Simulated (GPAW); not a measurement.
Computed results, one entry a study.

### Ballistic transport through a carbon nanotube (3, 3); a C-C pair replaced by B-B, cheap and dear

The cell holds 144 atoms: 142 C and 2 B. Cell: a = 12.068 Å, b = 12.068 Å, c = 29.514 Å, α = 90.0°, β = 90.0°, γ = 90.0°. Regions: left lead, 60 atoms (60 C); channel, 24 atoms (22 C and 2 B); right lead, 60 atoms (60 C). Vacuum lies along a and b. The structure is stacked along c, and the current runs across the ab planes.

| Quantity | Value |
| --- | --- |
| method | GPAW LCAO, PAW setups; Landauer transmission from Green's functions with principal layers (ASE), zero bias (and 1 further level or step) |
| program | GPAW 26.7.0 |
| settings of one run | szp(dzp) basis, PBE, grid spacing 0.2 Å, smearing width 0.1 eV, energies (-3, 3, 0.075) eV, broadening 0.0001 eV, 1×1×3 SCF mesh, 15 k-points along the leads, period 7.37854 Å, temperature 77 K, bias (0.1, 0.2, 0.5, 1, 1.5, 2) V, repeats 2 |
| cost | 4 runs, 65 min in all on 1 thread of Arm Neoverse V1, shared host (the runs of this entry) |
| notes | The geometry was built from estimated bond lengths and not relaxed, so the numbers describe this model structure. The currents use the zero-bias T(E) throughout, which holds only while the bias is small against the distance to the nearest feature. |
| conductance | 1.44 G₀ |
| transmission at the Fermi level, mean of the spins | 1.44 |
| thermopower | about 0 (under 1.5 μV/K) |

In the szp basis the junction conducts 1.44 G₀ at 77 K, with T = 1.44 a spin at the Fermi level; the sz basis reaches that conductance within 10 %. At the Fermi level two eigenchannels carry the current (0.75 and 0.69).

[Hosts, paths, dates, database ids (printed as entryN), source tags and the programs' standing remarks are cut or masked in the printed files.]
